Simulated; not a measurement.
# Free carriers and the phonons of SnTe (Fm-3m)

Aim: how far do free carriers move the optical modes of SnTe (Fm-3m)?

Main program and level: unnamed code; DFT LDA, scalar-relativistic, plane waves, PAW; PAW set soft_1.

The database entry behind the starting cell differs from later determinations by our own check (about 0.3 % short), so it need not match the best structure at ambient conditions.

### 1. Starting point

The structure is cubic, space group Fm-3m (No. 225). Conventional cell: a = 6.302 Å, b = 6.302 Å, c = 6.302 Å, α = 90.00°, β = 90.00°, γ = 90.00°. Nearest to Sn lie 6 Te at 3.15 Å. Nearest to Te lie 6 Sn at 3.15 Å. Farther neighbours and most contacts between anions are not listed.

### 2. Relaxation

Harmonic phonons are second derivatives at a point where the forces vanish, and they are wanted at zero stress, so atoms and cell are relaxed first.

Input file input.yaml:

```yaml
crystal:
  lattice:
    - [0.0, 3.15085, 3.15085]
    - [3.15085, 0.0, 3.15085]
    - [3.15085, 3.15085, 0.0]
  atoms:
    - { symbol: Sn, position: [0.0, 0.0, 0.0] }
    - { symbol: Te, position: [0.5, 0.5, 0.5] }
kpoints:
  mp_grid: { grid: [10, 10, 10] }
hamiltonian:
  xc: lda
  pseudopotentials: { kind: paw, paw: { folder: soft_1 }, xc_functional: pbe }
scf:
  occupations: { method: gaussian, width: 0.01 }
output:
  forces: true
  stress: true
  eigenvalues: true
  write_density: true
  write_potential: true
  elf: true
  volumetric_format: npy
relax:
  adjacent_minimum: "off"
  f_tol: 0.005
  max_steps: 80
  cell: { stress_tol: 0.05 }
```

The run is started by

```bash
dft run input.yaml --threads 8 --pin off --max-ram 16384MiB --backend cpu --events-out ev --progress --plain --runs-dir out
```

Numbers of over 12 decimals in the logs are rounded to 6 here.

The program printed:

```text
Engine: dft, x86_64-unknown-linux-gnu
Pseudopotentials: kind: paw
Pseudopotential: Sn, paw, valence charge 14, recommended cutoff 420 eV (normal), soft_1/Sn.paw
Pseudopotential: Te, paw, valence charge 16, recommended cutoff 420 eV (normal), soft_1/Te.paw
Functional definition: SPW92
  exchange = slater_x
  correlation = pw_c
Crystal: 2 atoms, lattice volume = 62.562 Å³
Basis set: ecut = 420 eV, 1243 PW (Γ)
Bands: 19, of which v1, the nominal top of the filled ones, is band 15 counted from 1 (14 counted from 0)
Symmetry: 48 space group operations
Space group: Fm-3m (ITA 225), of the structure as read, at distance tolerance 4.0e-5 Å
k-points: 47 of 1000
Non-local potential: Sn, projectors of the file, l = 0: 2, l = 1: 2, l = 2: 2, l = 3: 1
Non-local potential: Te, projectors of the file, l = 0: 2, l = 1: 2, l = 2: 2, l = 3: 1
PAW form: soft (Blöchl's): semilocal exchange-correlation on the pseudo side does not see the compensation charge
PAW frozen core: Sn, regenerated for the run's functional, and the local potential with it (the file was generated under x = pbe(κ = 0.804, μ = 0.219515), c = pbe(β = 0.066725))
PAW frozen core: Te, regenerated for the run's functional, and the local potential with it (the file was generated under x = pbe(κ = 0.804, μ = 0.219515), c = pbe(β = 0.066725))
PAW one-centre angular grid: Sn, 590 points (default); XC on 64 Gauss nodes
PAW one-centre angular grid: Te, 590 points (default); XC on 64 Gauss nodes
Initial density: superposition of atomic densities (chi_scale 0.1, normalization cell, long waves kept (reshape's long-wave potential 0.00 eV rms))
Initial wavefunctions: pseudopotential atomic-orbital guess
Functional: x = slater, c = lda
SCF iter   1: F=—  HF=-12707.416637 eV  |F-HF|=—  |Δ(HF+E_count)|=         —  Δρ=1.06e-2  dr2=7.94e-2  ethr=3.10e-3  ⟨swp⟩=7.5  Hψ=5309  notcnv=0
preconditioner: auto → none  [insulator: Δε(μ)=0.094 eV  Ē_g=8.695 eV  σ=0.010 eV  W_gap=1.00  n_scr=14 (ndim 8)  ℏωp=14.8 eV  f_vac=0.000  D(μ)=0.00/eV (n_scr^D=0)  ε∞_Penn≈3.9]
SCF iter   2: F=—  HF=-12707.402854 eV  |F-HF|=—  |Δ(HF+E_count)|=   1.38e-2  Δρ=5.01e-3  dr2=1.89e-2  ethr=2.65e-4  ⟨swp⟩=2.1  Hψ=1541  notcnv=0
SCF iter   3: F=—  HF=-12707.400839 eV  |F-HF|=—  |Δ(HF+E_count)|=   2.01e-3  Δρ=3.91e-4  dr2=5.73e-5  ethr=6.31e-5  ⟨swp⟩=3.0  Hψ=1468  notcnv=0
SCF iter   4: F=—  HF=-12707.400880 eV  |F-HF|=—  |Δ(HF+E_count)|=   4.07e-5  Δρ=1.37e-4  dr2=4.40e-6  ethr=1.91e-7  ⟨swp⟩=2.1  Hψ=1672  notcnv=0
SCF iter   5: F=—  HF=-12707.400880 eV  |F-HF|=—  |Δ(HF+E_count)|=   1.36e-7  Δρ=2.19e-5  dr2=2.65e-7  ethr=1.47e-8  ⟨swp⟩=2.0  Hψ=1595  notcnv=0
SCF iter   6: F=-12707.400880 eV  HF=-12707.400880 eV  |F-HF|=2.02e-8  |Δ(HF+E_count)|=   1.72e-7  Δρ=5.10e-6  dr2=1.23e-8  ethr=3.33e-10  ⟨swp⟩=10.9  Hψ=7063  notcnv=0
SCF 1 converged in 6 iterations: F = -12707.400880 eV  dr2 = 1.23e-8
  greatest PAW one-centre occupation: 0.999 electrons in one spin orbital (limit 2), on the Te atom at site 1 (counted from 0), in its partial waves of l = 2
relax step   1: F+E_penalty+E_count = -12707.40087974 eV  Δ(F+E_penalty+E_count) = +0.000e0 eV  max|allowed force component| = 1.907e-29 eV/Å  Δτ_max = 0.0000 Å  P = -1.497 GPa  Ω = 62.562 Å³  (6 SCF iters, dr2 threshold 1.00e-7 eV, accepted)
Crystal: 2 atoms, lattice volume = 59.871 Å³
Basis set: ecut = 420 eV, 1211 PW (Γ)
Initial density: handed on by an earlier stage of this run
Initial wavefunctions: those handed on with the density
iter 1 solved again at ethr=5.54e-6 eV; its pass at ethr=3.10e-3 eV (dr2=1.66e-3 eV) is discarded
SCF iter   1: F=—  HF=-12707.409729 eV  |F-HF|=—  |Δ(HF+E_count)|=         —  Δρ=1.20e-3  dr2=1.67e-3  ethr=5.54e-6  ⟨swp⟩=2.7  Hψ=6496  notcnv=0
preconditioner: auto → none  [insulator: Δε(μ)=0.237 eV  Ē_g=8.862 eV  σ=0.010 eV  W_gap=1.00  n_scr=14 (ndim 8)  ℏωp=15.2 eV  f_vac=0.003  D(μ)=0.00/eV (n_scr^D=0)  ε∞_Penn≈3.9]
SCF iter   2: F=—  HF=-12707.409338 eV  |F-HF|=—  |Δ(HF+E_count)|=   3.91e-4  Δρ=5.88e-4  dr2=3.64e-4  ethr=5.54e-6  ⟨swp⟩=2.0  Hψ=1093  notcnv=0
SCF iter   3: F=—  HF=-12707.409256 eV  |F-HF|=—  |Δ(HF+E_count)|=   8.19e-5  Δρ=5.02e-5  dr2=1.52e-6  ethr=1.21e-6  ⟨swp⟩=2.0  Hψ=1268  notcnv=0
SCF iter   4: F=—  HF=-12707.409257 eV  |F-HF|=—  |Δ(HF+E_count)|=   4.27e-7  Δρ=1.16e-5  dr2=3.44e-8  ethr=5.08e-9  ⟨swp⟩=2.1  Hψ=1366  notcnv=0
iter 5 did not close the SCF: its close was put off for the readings that it lacked (scf_convergence_deferred on its scf_iter line)
SCF iter   5: F=-12707.409257 eV  HF=-12707.409257 eV  |F-HF|=6.81e-9  |Δ(HF+E_count)|=   1.37e-8  Δρ=2.59e-6  dr2=6.16e-9  ethr=1.15e-10  ⟨swp⟩=2.2  Hψ=1425  notcnv=0
SCF iter   6: F=-12707.409257 eV  HF=-12707.409257 eV  |F-HF|=4.00e-11  |Δ(HF+E_count)|=   3.20e-9  Δρ=3.54e-7  dr2=6.74e-11  ethr=2.05e-11  ⟨swp⟩=6.1  Hψ=5479  notcnv=0
SCF 2 converged in 6 iterations: F = -12707.409257 eV  dr2 = 6.74e-11
relax step   2: F+E_penalty+E_count = -12707.40925670 eV  Δ(F+E_penalty+E_count) = -8.377e-3 eV  max|allowed force component| = 1.124e-29 eV/Å  Δτ_max = 0.0000 Å  P = +0.641 GPa  Ω = 59.871 Å³  energy of the carried Pulay correction = +4.559e-4 eV  (6 SCF iters, dr2 threshold 2.00e-7 eV, accepted)
Crystal: 2 atoms, lattice volume = 60.653 Å³
iter 1 solved again at ethr=6.60e-7 eV; its pass at ethr=3.10e-3 eV (dr2=1.98e-4 eV) is discarded
SCF iter   1: F=—  HF=-12707.410622 eV  |F-HF|=—  |Δ(HF+E_count)|=         —  Δρ=3.64e-4  dr2=1.53e-4  ethr=6.60e-7  ⟨swp⟩=3.0  Hψ=6534  notcnv=0
preconditioner: auto → none  [insulator: Δε(μ)=0.195 eV  Ē_g=8.803 eV  σ=0.010 eV  W_gap=1.00  n_scr=14 (ndim 8)  ℏωp=15.1 eV  f_vac=0.006  D(μ)=0.00/eV (n_scr^D=0)  ε∞_Penn≈3.9]
SCF iter   2: F=—  HF=-12707.410587 eV  |F-HF|=—  |Δ(HF+E_count)|=   3.53e-5  Δρ=1.75e-4  dr2=3.21e-5  ethr=5.10e-7  ⟨swp⟩=1.1  Hψ=899  notcnv=0
iter 3 did not close the SCF: its close was put off for the readings that it lacked (scf_convergence_deferred on its scf_iter line)
SCF iter   3: F=-12707.410579 eV  HF=-12707.410579 eV  |F-HF|=8.93e-9  |Δ(HF+E_count)|=   7.54e-6  Δρ=1.58e-5  dr2=5.49e-8  ethr=1.07e-7  ⟨swp⟩=2.0  Hψ=1065  notcnv=0
iter 4 did not close the SCF: its close was put off for the readings that it lacked (scf_convergence_deferred on its scf_iter line)
SCF iter   4: F=-12707.410579 eV  HF=-12707.410579 eV  |F-HF|=2.35e-10  |Δ(HF+E_count)|=   2.94e-8  Δρ=4.97e-6  dr2=7.57e-9  ethr=1.83e-10  ⟨swp⟩=2.6  Hψ=1630  notcnv=0
iter 5 did not close the SCF: its close was put off for the readings that it lacked (scf_convergence_deferred on its scf_iter line)
SCF iter   5: F=-12707.410579 eV  HF=-12707.410579 eV  |F-HF|=6.98e-10  |Δ(HF+E_count)|=   3.01e-9  Δρ=8.41e-7  dr2=7.96e-10  ethr=2.52e-11  ⟨swp⟩=2.0  Hψ=1598  notcnv=0
SCF iter   6: F=-12707.410579 eV  HF=-12707.410579 eV  |F-HF|=8.73e-11  |Δ(HF+E_count)|=  2.18e-10  Δρ=2.54e-7  dr2=9.63e-11  ethr=2.65e-12  ⟨swp⟩=5.1  Hψ=4744  notcnv=0
SCF 3 converged in 6 iterations: F = -12707.410579 eV  dr2 = 9.63e-11
relax step   3: F+E_penalty+E_count = -12707.41057932 eV  Δ(F+E_penalty+E_count) = -1.323e-3 eV  max|allowed force component| = 7.639e-29 eV/Å  Δτ_max = 0.0000 Å  P = -0.035 GPa  Ω = 60.653 Å³  energy of the carried Pulay correction = +3.200e-4 eV  (6 SCF iters, dr2 threshold 2.00e-7 eV, accepted)
Initial wavefunctions: pseudopotential atomic-orbital guess (no wavefunctions were taken with the density)
iter 1 solved again at ethr=3.78e-7 eV; its pass at ethr=3.10e-3 eV (dr2=1.13e-4 eV) is discarded
SCF iter   1: F=—  HF=-12707.410272 eV  |F-HF|=—  |Δ(HF+E_count)|=         —  Δρ=3.01e-5  dr2=1.02e-7  ethr=3.78e-7  ⟨swp⟩=3.0  Hψ=7804  notcnv=0
eigensolver tolerance schedule: the retry pair's looser diagonalisation over-reported the residual by 1107.43 of it (diagonalisation noise at 0.16 of the residual, at the tolerance the schedule requests for it); recorded, not acted on — ethr = c·dr2/N_el stays at c = 1.0e-1
preconditioner: auto → none  [insulator: Δε(μ)=0.196 eV  Ē_g=8.802 eV  σ=0.010 eV  W_gap=1.00  n_scr=14 (ndim 8)  ℏωp=15.1 eV  f_vac=0.004  D(μ)=0.00/eV (n_scr^D=0)  ε∞_Penn≈3.9]
SCF iter   2: F=—  HF=-12707.410271 eV  |F-HF|=—  |Δ(HF+E_count)|=   9.07e-7  Δρ=1.33e-5  dr2=1.78e-8  ethr=3.41e-10  ⟨swp⟩=2.1  Hψ=1610  notcnv=0
SCF iter   3: F=—  HF=-12707.410271 eV  |F-HF|=—  |Δ(HF+E_count)|=   5.80e-9  Δρ=2.67e-6  dr2=6.64e-10  ethr=5.93e-11  ⟨swp⟩=2.4  Hψ=1579  notcnv=0
SCF iter   4: F=—  HF=-12707.410271 eV  |F-HF|=—  |Δ(HF+E_count)|=  5.11e-10  Δρ=3.59e-7  dr2=3.24e-11  ethr=2.21e-12  ⟨swp⟩=2.1  Hψ=1561  notcnv=0
iter 5 did not close the SCF: its close was put off for the readings that it lacked (scf_convergence_deferred on its scf_iter line)
SCF iter   5: F=-12707.410271 eV  HF=-12707.410271 eV  |F-HF|=7.28e-12  |Δ(HF+E_count)|=  9.09e-12  Δρ=5.06e-8  dr2=1.16e-12  ethr=1.00e-12  ⟨swp⟩=1.0  Hψ=893  notcnv=0
SCF iter   6: F=-12707.410271 eV  HF=-12707.410271 eV  |F-HF|=7.28e-12  |Δ(HF+E_count)|=  7.28e-12  Δρ=7.61e-9  dr2=1.93e-14  ethr=1.00e-12  ⟨swp⟩=4.5  Hψ=3689  notcnv=0
SCF 4 converged in 6 iterations: F = -12707.410271 eV  dr2 = 1.93e-14
relax step   4: F+E_penalty+E_count = -12707.41027129 eV  Δ(F+E_penalty+E_count) = +3.080e-4 eV  max|allowed force component| = 4.838e-29 eV/Å  Δτ_max = 0.0000 Å  P = -0.036 GPa  Ω = 60.653 Å³  stress off target by 3.64e-2 GPa  SCF on the basis re-selected at this cell (its energy is not comparable with the rows above)  (6 SCF iters)
basis re-selected at this cell: Δ(F+E_penalty+E_count) = +3.080e-4 eV, ΔP = -0.002 GPa vs the last step (what re-selecting the basis moved, of the pressure what is left beyond the Pulay correction that the steps carried, after the strain that the cell walked since its last selection, with what the two solves' SCF thresholds leave and, on support functions, any second-order correction that the steps lacked; it is no m [...]
SCF converged after 6 iterations
Free energy (F): -12707.410271 eV
Harris-Foulkes:  -12707.410271 eV  (|F-HF|=7.28e-12)
Internal energy: -12707.410271 eV  (E = F + TS)
E sigma→0 (E₀):  -12707.410271 eV
Fermi energy:    9.866453 eV
--- Per-component energies (eV) ---
  E_band       = -348.634333
  E_kinetic    = 341.859789
  E_local      = -2645.106950  (includes V_loc(G=0)·N_el)
  E_nonlocal   = 221.394432
  E_hartree    = 1319.916800
  E_xc         = -247.653274
  E_vxc        = -184.388751  (∫ρ·V_xc dr)
  E_paw        = -8743.051164  (= ΣΔE_a)
  E_vpaw       = -722.226802  (= ΣTr[D̂ρ^β])
  E_aug_tail   = 0.000349  (compensation charges beyond the density's cutoff)
  E_ewald      = -2955.873786
  E_core_change = 1.103533  (= ΣΔE_core)
  E_smearing   = -0.000000  (= −TS)
  E_closure    = 0.000000  (closes the sum)
  Σ components = -12707.410271   (vs F -12707.410271, Δ=0.00e0)
--- Forces (eV/Å), atoms counted from 1 ---
  atom   1  Sn    -0.00000000     0.00000000     0.00000000
  atom   2  Te     0.00000000    -0.00000000     0.00000000
  max |Σ_I F_I| component: 8.84e-29 eV/Å
--- Stress (GPa, compression-positive) ---
       -0.036380      -0.000000      -0.000000
       -0.000000      -0.036380       0.000000
       -0.000000      -0.000000      -0.036380
  P = ⅓ Tr σ = -0.0364 GPa (-0.364 kbar)
--- Band table (eV; the first three rows and the last of 47) ---
  k-point 0: bands = [... 11 lower, 5.1161, 7.6415, 7.6415, 7.6415, 13.1979, 13.1979, 13.1979, 14.6239]
  k-point 1: bands = [... 11 lower, 4.6008, 7.6567, 7.6567, 8.0124, 12.7221, 12.7221, 12.7401, 14.5285]
  k-point 2: bands = [... 11 lower, 3.5740, 7.7099, 7.7099, 8.6176, 11.8293, 11.8293, 11.8826, 14.6717]
  k-point 46: bands = [... 11 lower, 2.3554, 4.5791, 5.1374, 8.4824, 11.2619, 13.7288, 15.1598, 15.5438]
--- Relaxed structure (3 steps of the walk, 3 accepted, 1 SCFs on fresh bases) ---
  F+E_penalty+E_count = -12707.41027129 eV   max|allowed force component| = 4.838e-29 eV/Å   (the final SCF, on the basis selected at the relaxed cell)
  cell:  # Å, volume = 60.6529 Å³
    - [0, 3.118463, 3.118463]
    - [3.118463, 0, 3.118463]
    - [3.118463, 3.118463, 0]
  atoms:
    - { symbol: Sn, position: [0, 0, 0] }
    - { symbol: Te, position: [0.500000, 0.500000, 0.500000] }
```

Elapsed: 2.2 s, on 8 threads of AMD EPYC 7B13 (Zen 3), shared host; peak memory 0.45 GiB; 12 s of CPU time.

Relaxation path:

| step | energy less that of the first step (eV) | largest force component (eV/Å) | pressure (GPa) | volume (Å³) |
| --- | --- | --- | --- | --- |
| 1 | 0.0000 | 0.0000 | -1.50 | 62.56 |
| 2 | -0.0084 | 0.0000 | 0.64 | 59.87 |
| 3 | -0.0097 | 0.0000 | -0.03 | 60.65 |
| 4* | -0.0094 | 0.0000 | -0.04 | 60.65 |

Relaxation steps marked * repeat the geometry before them on a plane-wave basis chosen anew for their cell, so energy and pressure can jump there.

Forces are held to the 48 operations that the run works with; a distortion that breaks them can't arise in this run.

| conventional cell, symmetrised | before | after | change |
| --- | --- | --- | --- |
| a (Å) | 6.302 | 6.237 | -1.0 % |
| b (Å) | 6.302 | 6.237 | -1.0 % |
| c (Å) | 6.302 | 6.237 | -1.0 % |
| volume (Å³/atom) | 31.28 | 30.33 | -3.1 % |

Final coordinates:

```
Sn Te
1.0
     0.00000    3.11846    3.11846
     3.11846    0.00000    3.11846
     3.11846    3.11846    0.00000
Sn Te
1 1
Direct
  0.00000 0.00000 0.00000
  0.50000 0.50000 0.50000
```

This step gave:

```yaml
pressure: -0.03638 GPa
gap_on_the_k_mesh: 0.1962 eV
volume_per_atom: 30.33 Å³
```

Valence density in the ac plane of the conventional cell at fractional y = 0.000, with atoms of Sn and Te within 0.2 Å of it. It is the smooth field of the valence electrons, not physical close to the nuclei.

Values in e/Å³, 9 rows by 16 columns, each cell a mean:
```
 6  3  1  0  0  0  2  6  8  3  1  0  0  0  2  5
 0  0  0  0  0  0  0  0  1  0  0  0  0  0  0  0
 0  0  0  0  0  0  0  0  0  0  0  0  0  0  0  0
 4  2  1  0  0  0  1  3  4  2  0  0  0  0  1  3
14  6  1  0  0  0  3  8 10  5  1  0  0  1  3 11
 2  1  0  0  0  0  1  2  2  1  0  0  0  0  1  2
 0  0  0  0  0  0  0  0  0  0  0  0  0  0  0  0
 1  1  0  0  0  0  0  1  1  1  0  0  0  0  0  1
 9  4  1  0  0  1  2  9 12  5  1  0  0  0  2  7
```
Columns run along a (6.2 Å), rows up along c (6.2 Å), edges of the conventional cell, whose origin can differ from the input's. Atoms in or near the plane, at fractional coordinates: Sn at (0.00, 0.00), Sn at (0.50, 0.50), Te at (0.50, 0.00), Te at (0.00, 0.50).

ELF in the ac plane of the conventional cell at fractional y = 0.000, with atoms of Sn and Te within 0.2 Å of it. It is the smooth field of the valence electrons, not physical close to the nuclei.

Ten even steps from '0' (0.00) to '9' (0.60), each cell a mean:
```
01557973015996530
24556986457975553
55533799899953455
65421368998521356
98631245665312579
99973355555435999
46995554335558975
13797541003569951
02797541003569840
24896552114558963
78984455445546987
99852245555323799
77421246775311367
55422589999732355
45544898779964555
13557984236985541
01457972014996520
```
Columns run along a (6.2 Å), rows up along c (6.2 Å), edges of the conventional cell, whose origin can differ from the input's. Atoms in or near the plane, at fractional coordinates: Sn at (0.00, 0.00), Sn at (0.50, 0.50), Te at (0.50, 0.00), Te at (0.00, 0.50).

Electrostatic potential energy in the ac plane of the conventional cell at fractional y = 0.000, with atoms of Sn and Te within 0.2 Å of it. With pseudopotentials it is smooth inside the atoms' cores, unlike the true potential.

Ten even steps from '0' (-21 eV) to '9' (21 eV), each cell a mean:
```
83167502860376306
10467630001577510
34677764335777753
67778777667788776
67778777677788777
34677764345777753
00477640102577510
82167613860476306
94057505981366308
40267621530477402
02577752014677630
56777776566777765
77788777777788777
56778776567777766
12577752014677641
41267620420477403
94157504980366318
```
Columns run along a (6.2 Å; values clipped at the 3rd and 97th percentile), rows up along c (6.2 Å), edges of the conventional cell, whose origin can differ from the input's. Atoms in or near the plane, at fractional coordinates: Sn at (0.00, 0.00), Sn at (0.50, 0.50), Te at (0.50, 0.00), Te at (0.00, 0.50).

In this step the volume went from 31.28 to 30.33 Å³/atom.

### 3. Tight relaxation

Phonons need small forces and stress, so the relaxation is finished with tight tolerances on 12×12×12 k points.

input.yaml, the sections that differ from step 2:

```yaml
crystal:
  lattice:
    - [0.0, 3.118462589, 3.118462589]
    - [3.118462589, 0.0, 3.118462589]
    - [3.118462589, 3.118462589, 0.0]
  atoms:
    - { symbol: Sn, position: [0.0, 0.0, 0.0] }
    - { symbol: Te, position: [0.5, 0.5, 0.5] }
kpoints:
  mp_grid: { grid: [12, 12, 12] }
output:
  forces: true
  stress: true
  eigenvalues: true
relax:
  adjacent_minimum: "off"
  f_tol: 0.001
  max_steps: 60
  cell: { stress_tol: 0.01 }
# hamiltonian, scf: as in step 2
```

The program printed:

```text
[...]
Crystal: 2 atoms, lattice volume = 60.653 Å³
Basis set: ecut = 420 eV, 1243 PW (Γ)
Bands: 19, of which v1, the nominal top of the filled ones, is band 15 counted from 1 (14 counted from 0)
Symmetry: 48 space group operations
[...]
k-points: 72 of 1728
[...]
k-point 71: bands = [... 11 lower, 2.2951, 4.8490, 4.8490, 9.0360, 10.6562, 14.4889, 14.4889, 16.0013]
--- Relaxed structure (3 steps of the walk, 3 accepted, 1 SCFs on fresh bases) ---
[...]
cell:  # Å, volume = 60.6169 Å³
    - [0, 3.117845, 3.117845]
    - [3.117845, 0, 3.117845]
    - [3.117845, 3.117845, 0]
  atoms:
    - { symbol: Sn, position: [0, 0, 0] }
    - { symbol: Te, position: [0.5, 0.5, 0.5] }
[key lines of the parts left out:]
SCF converged after 9 iterations
Free energy (F): -12707.410450 eV
Fermi energy:    9.876847 eV
P = ⅓ Tr σ = -0.0001 GPa (-0.001 kbar)
```

Run time: 2.6 s. Hardware: 8 threads; peak memory 0.52 GiB; 16 s of CPU time.

Little changed from the start: no atom moved by 0.005 Å and no cell edge by 0.1 %.

This step gave:

```yaml
pressure: -5.88e-5 GPa
gap_on_the_k_mesh: 0.1982 eV
volume_per_atom: 30.31 Å³
```

The forces vanish by symmetry and the pressure is 0.000 GPa, within the tolerances set. The cell now holds 30.31 Å³/atom.

### 4. Ground state of a member: no carriers

The cell of the neutral crystal is kept with no carriers. The bands are sampled on 30×30×30 points with Fermi-Dirac filling of 0.03 eV.

input.yaml, the sections that differ from step 3:

```yaml
crystal:
  lattice:
    - [0.0, 3.1178452224, 3.1178452224]
    - [3.1178452224, 0.0, 3.1178452224]
    - [3.1178452224, 3.1178452224, 0.0]
  atoms:
    - { symbol: Sn, position: [0.0, 0.0, 0.0] }
    - { symbol: Te, position: [0.5, 0.5, 0.5] }
kpoints:
  mp_grid: { grid: [30, 30, 30] }
scf:
  occupations: { method: fermi_dirac, width: 0.03 }
# hamiltonian, output: as in step 3
# relax: removed
```

The program printed:

```text
[...]
Crystal: 2 atoms, lattice volume = 60.617 Å³
Basis set: ecut = 420 eV, 1243 PW (Γ)
Bands: 19, of which v1, the nominal top of the filled ones, is band 15 counted from 1 (14 counted from 0)
Symmetry: 48 space group operations
[...]
k-points: 752 of 27000
[...]
SCF iter   1: F=—  HF=-12707.424080 eV  |F-HF|=—  |Δ(HF+E_count)|=         —  Δρ=1.07e-2  dr2=7.40e-2  ethr=3.10e-3  ⟨swp⟩=7.6  Hψ=86884  notcnv=0
[...]
SCF iter   6: F=-12707.410234 eV  HF=-12707.410234 eV  |F-HF|=6.08e-9  |Δ(HF+E_count)|=   3.88e-7  Δρ=4.44e-6  dr2=6.77e-9  ethr=3.33e-10  ⟨swp⟩=4.6  Hψ=72953  notcnv=0
SCF 1 converged in 6 iterations: F = -12707.410234 eV  dr2 = 6.77e-9
[...]
SCF converged after 6 iterations
Free energy (F): -12707.410234 eV
[...]
Internal energy: -12707.410189 eV  (E = F + TS)
E sigma→0 (E₀):  -12707.410211 eV
Entropy (-TS):   -0.000045 eV (-0.022 meV/atom)
Fermi energy:    9.787923 eV
[...]
--- Stress (GPa, compression-positive) ---
        0.010017      -0.000000       0.000000
        0.000000       0.010017       0.000000
        0.000000      -0.000000       0.010017
  P = ⅓ Tr σ = 0.0100 GPa (0.100 kbar)
--- Band table (eV; the first three rows and the last of 752) ---
  k-point 0: bands = [... 11 lower, 5.1299, 7.6504, 7.6504, 7.6504, 13.2099, 13.2099, 13.2099, 14.6326]
  k-point 1: bands = [... 11 lower, 5.0634, 7.6520, 7.6520, 7.7009, 13.1478, 13.1478, 13.1503, 14.6138]
  k-point 2: bands = [... 11 lower, 4.8798, 7.6570, 7.6570, 7.8362, 12.9775, 12.9775, 12.9866, 14.5723]
  k-point 751: bands = [... 11 lower, 2.3038, 4.7572, 4.9453, 8.9568, 10.7449, 14.2403, 14.7306, 15.8358]
```

Elapsed: 4.1 s, on 8 threads; peak memory 0.97 GiB; 29 s of CPU time.

The column dr2 measures how far the density is from self-consistency, as an energy; F and HF (Harris–Foulkes) agree once it is small.

The forces vanish by symmetry.

[end of part 1 of 2]

[Logs are printed without paths, hosts, clocks, repeated set-up lines and the standing remarks that a program may print on its own settings, such as how far it seeks lower states.]

[Hosts, paths, dates, database ids (printed as entryN), source tags and the programs' standing remarks are cut or masked in the printed files.]
